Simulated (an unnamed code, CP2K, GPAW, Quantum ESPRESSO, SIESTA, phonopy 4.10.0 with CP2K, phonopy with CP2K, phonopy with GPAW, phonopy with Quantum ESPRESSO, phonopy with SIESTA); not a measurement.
# YAlSe3 (Pm-3m): frozen phonons in the unit cell, part 2 of 2

Wanted: relaxed cell and Γ modes of YAlSe3 (Pm-3m), from more than one program.

Quantum ESPRESSO 7.5; DFT LDA, scalar-relativistic, plane waves, JTH PAW pseudopotentials (first level; the others are named where they enter).

So far, highest optical zone-centre mode (no LO-TO term) (cm⁻¹): step 5 (from forces to phonons, Quantum ESPRESSO LDA (own cell)) 356; step 8 (force constants by phonopy, GPAW LDA (own cell)) 358; step 11 (force constants by phonopy, SIESTA LDA SZP) 436.

The structure was built from a prototype and need not be the compound's stable phase.

## (13) Displaced cells, CP2K GFN1-xTB

Extended tight binding keeps a minimal basis and fitted matrix elements, to save cost against DFT; its parameters were fitted to molecules.

This step: GFN1-xTB tight binding, periodic (CP2K 2026.2).

Contents of forces.py:

```python
import os
import numpy as np
from ase.io import read, write
from ase.calculators.cp2k import CP2K
from glob import glob

INP = '''&FORCE_EVAL
 &DFT
  &QS
   METHOD xTB
   EPS_DEFAULT 1E-12
   &XTB
    GFN_TYPE 1
    DO_EWALD T
    CHECK_ATOMIC_CHARGES F
   &END
  &END
  &POISSON
   &EWALD
    EWALD_TYPE SPME
    ALPHA 1.0
    GMAX 75
   &END
  &END
  &KPOINTS
   SCHEME MONKHORST-PACK 8 8 8
   GAMMA_CENTERED T
  &END
  &SCF
   EPS_SCF 1E-6
   SCF_GUESS ATOMIC
   ADDED_MOS 10
   &DIAGONALIZATION
   &END
   &MIXING
    METHOD BROYDEN_MIXING
    ALPHA 0.2
    NBUFFER 10
   &END
   &SMEAR
    METHOD FERMI_DIRAC
    ELECTRONIC_TEMPERATURE 1160
   &END
  &END
 &END
&END'''

def calculator(label):
    return CP2K(command='mpirun -n 4 cp2k.psmp -s', label=label, xc=None, basis_set=None, basis_set_file=None, potential_file=None,
                pseudo_potential=None, cutoff=None, max_scf=200, poisson_solver=None, stress_tensor=False, print_level='MEDIUM', inp=INP)

forces = []
for name in sorted(glob('POSCAR-*')):
    atoms = read(name, format='vasp')
    atoms.calc = calculator(name.replace('POSCAR', 'disp'))
    forces.append(atoms.get_forces())
    print(name, 'energy', round(atoms.get_potential_energy(), 6), 'eV  largest force', round(float(abs(forces[-1]).max()), 5), 'eV/A', flush=True)
    atoms.calc.close()
np.save('forces.npy', np.array(forces))
```

Contents of POSCAR:

```
Y  Al Se
 1.0000000000000000
     4.7921828999999985    0.0000000000000000    0.0000000000000000
     0.0000000000000000    4.7921828999999985    0.0000000000000000
     0.0000000000000000    0.0000000000000000    4.7921828999999985
 Y   Al  Se 
   1   1   3
Direct
  0.0000000000000000  0.0000000000000000  0.0000000000000000
  0.5000000000000000  0.5000000000000000  0.5000000000000000
  0.5000000000000000  0.5000000000000000  0.0000000000000000
  0.5000000000000000  0.0000000000000000  0.5000000000000000
  0.0000000000000000  0.5000000000000000  0.5000000000000000
```

Contents of displace.py:

```python
import phonopy
from phonopy.interface.calculator import read_crystal_structure, write_supercells_with_displacements

cell, info = read_crystal_structure('POSCAR', interface_mode='vasp')
ph = phonopy.Phonopy(cell, supercell_matrix=[1, 1, 1], primitive_matrix='P')
ph.generate_displacements(distance=0.03)
write_supercells_with_displacements('vasp', ph.supercell, ph.supercells_with_displacements)
ph.save('phonopy_disp.yaml')
print(len(ph.supercells_with_displacements), 'displaced supercells of', len(ph.supercell), 'atoms')
```

Command:

```bash
> python displace.py
> python forces.py
```

Hardware: 4 MPI ranks of Arm Neoverse N1, shared host.

Numbers from this step:

- net force left over, by displaced cell: 0, 0, 0 eV/Å

The largest force components lie between 0.019 and 0.33 eV/Å.

## (14) Force constants by phonopy, CP2K GFN1-xTB

Contents of phonons.py:

```python
import numpy as np
import phonopy

ph = phonopy.load('phonopy_disp.yaml', produce_fc=False, is_nac=False)
f = np.load('forces.npy')
ph.forces = f - f.mean(axis=1, keepdims=True)
ph.produce_force_constants()
ph.symmetrize_force_constants()
ph.run_qpoints([[0, 0, 0]])
print('THz', np.round(ph.qpoints.frequencies[0], 3))
ph.set_irreps([0, 0, 0], degeneracy_tolerance=0.05)
ph.show_irreps()
```

Command:

```bash
> python phonons.py
```

Worked out from the results:

```
highest optical zone-centre mode (no LO-TO term) : 320.8 cm⁻¹
lowest optical zone-centre mode                  : -63.44 cm⁻¹
```

No LO-TO term; unit eigenvectors of the mass-weighted matrix. Modes at Γ, with each element's share of the kinetic energy (negative means imaginary):

| mode | frequency (cm⁻¹) | symmetry | Y % | Al % | Se % |
| --- | --- | --- | --- | --- | --- |
| 1 | -63.4 | T1u | 65 | 1 | 34 |
| 2 | -63.4 | T1u | 65 | 1 | 34 |
| 3 | -63.4 | T1u | 65 | 1 | 34 |
| 4 | -61.0 | T2u | 0 | 0 | 100 |
| 5 | -61.0 | T2u | 0 | 0 | 100 |
| 6 | -61.0 | T2u | 0 | 0 | 100 |
| 7 | 0.0 | T1u | 25 | 8 | 67 |
| 8 | 0.0 | T1u | 25 | 8 | 67 |
| 9 | 0.0 | T1u | 25 | 8 | 67 |
| 10 | 82.0 | T1u | 10 | 46 | 44 |
| 11 | 82.0 | T1u | 10 | 46 | 44 |
| 12 | 82.0 | T1u | 10 | 46 | 44 |
| 13 | 320.8 | T1u | 0 | 45 | 55 |
| 14 | 320.8 | T1u | 0 | 45 | 55 |
| 15 | 320.8 | T1u | 0 | 45 | 55 |

Displacements in mode 1 (-63.4 cm⁻¹), the largest set to 1:
```
Y1   0.10  0.14  1.00
Al2  0.02  0.03  0.20
Se3 -0.05 -0.08 -0.11
Se4 -0.05 -0.02 -0.54
Se5 -0.01 -0.08 -0.54
```

Displacements in mode 13 (320.8 cm⁻¹), the largest set to 1:
```
Y1  -0.01  0.00  0.00
Al2 -1.00  0.00  0.00
Se3 -0.13  0.00  0.00
Se4 -0.13  0.00  0.00
Se5  0.62  0.00  0.00
```

The highest optical mode goes from 356 cm⁻¹ in the first level to 321 cm⁻¹ in the same cell, which was relaxed with LDA and not with GFN1-xTB.

## (15) The two compared: Quantum ESPRESSO LDA JTH PAW 40 (own cell) and CP2K GFN1-xTB

Worked out from the results:

| Quantity | Value |
| --- | --- |
| root-mean-square difference | 44.43 cm⁻¹ |
| largest difference | 63.06 cm⁻¹ |

Optical modes, paired by symmetry label. Frequencies side by side, by row:

| q (reciprocal lattice) | mode | Quantum ESPRESSO LDA JTH PAW 40 (own cell) (cm⁻¹) | CP2K GFN1-xTB (cm⁻¹) |
| --- | --- | --- | --- |
| 0 0 0 | 1 | -126.5 | -63.44 |
| 0 0 0 | 2 | -126.5 | -63.44 |
| 0 0 0 | 3 | -126.5 | -63.44 |
| 0 0 0 | 4 | -107.7 | -61.05 |
| 0 0 0 | 5 | -107.7 | -61.05 |
| 0 0 0 | 6 | -107.7 | -61.05 |
| 0 0 0 | 10 | 59.3 | 82.02 |
| 0 0 0 | 11 | 59.3 | 82.02 |
| 0 0 0 | 12 | 59.3 | 82.02 |
| 0 0 0 | 13 | 355.8 | 320.8 |
| 0 0 0 | 14 | 355.8 | 320.8 |
| 0 0 0 | 15 | 355.8 | 320.8 |

The largest difference on the solved modes is 63.1 cm⁻¹, 18 % of the first level's highest frequency, on a mode that goes from 126i to 63i cm⁻¹.

## (16) The ladder

Results are set side by side.

Optical modes at the zone centre, no LO-TO term. Levels:

| level | volume (Å³/atom) | highest (cm⁻¹) | median (cm⁻¹) | lowest optical (cm⁻¹) | imaginary modes |
| --- | --- | --- | --- | --- | --- |
| Quantum ESPRESSO LDA JTH PAW 40 (own cell) | 22.01 | 355.8 | -24.2 | -126.5 | 6 |
| GPAW LDA 600 (own cell) | 22.05 | 358.4 | -23.4 | -127.1 | 6 |
| SIESTA LDA SZP | 22.01 | 436.2 | -19.4 | -125.7 | 6 |
| CP2K GFN1-xTB | 22.01 | 320.8 | 10.5 | -63.4 | 6 |

The highest mode spans 320.8 to 436.2 cm⁻¹ over the rows.

## (17) Results

| Property | Result |
| --- | --- |
| space group after relaxation | Pm-3m |
| highest and lowest optical mode, Quantum ESPRESSO LDA JTH PAW 40 (own cell) | 356 and -126 cm⁻¹ |
| highest and lowest optical mode, GPAW LDA 600 (own cell) | 358 and -127 cm⁻¹ |
| highest and lowest optical mode, SIESTA LDA SZP | 436 and -126 cm⁻¹ |
| highest and lowest optical mode, CP2K GFN1-xTB | 321 and -63 cm⁻¹ |
| highest optical zone-centre mode (no LO-TO term) (first level) | 355.8 cm⁻¹ |

**Reading.** With Quantum ESPRESSO LDA the optical modes of YAlSe3 at the zone centre run from 126i to 356 cm⁻¹, so the structure is a saddle point at this level. In the first level's cell, SIESTA LDA SZP misses Quantum ESPRESSO LDA JTH PAW 40 by 11 %, and CP2K GFN1-xTB, the farthest, misses it by 12 % of its highest frequency (root mean square). Each in its own relaxed cell, GPAW LDA 600 misses Quantum ESPRESSO LDA JTH PAW 40 by 0.44 % of its highest frequency (root mean square). Of the further levels GPAW LDA 600 (own cell) and SIESTA LDA SZP stand closest, 11 % apart by the same measure. Imaginary modes count as negative numbers here; near zero a small change of the force constants moves a frequency far, so these shares overstate differences in soft modes and another measure could rank the levels otherwise. Where modes are paired by rank, a crossing of modes can hide larger changes than these shares show. Every level has imaginary modes at the zone centre, so this structure is a saddle point. Fitted and semiempirical models are trusted only near the systems that they were fitted to. These are harmonic frequencies at zero temperature: anharmonic shifts and linewidths and thermal expansion are left out. In a metal the frequencies hang on the k mesh and the smearing, most of all near Kohn anomalies. The unnamed code's run uses PAW files made for PBE under another functional. The structure is a hypothetical one, built on a prototype. The electrons are smeared by 0.0999611 and 0.1 eV in the forces, which acts like an electron temperature; in a metal or semimetal, modes can move by several per cent with it and with the k mesh.

[Host names and launcher messages were left out of these logs when they were recorded.]

[Logs are printed without paths, hosts, clocks, repeated set-up lines and the standing remarks that a program may print on its own settings, such as how far it seeks lower states.]

[Hosts, paths, dates, database ids (printed as entryN), source tags and the programs' standing remarks are cut or masked in the printed files.]
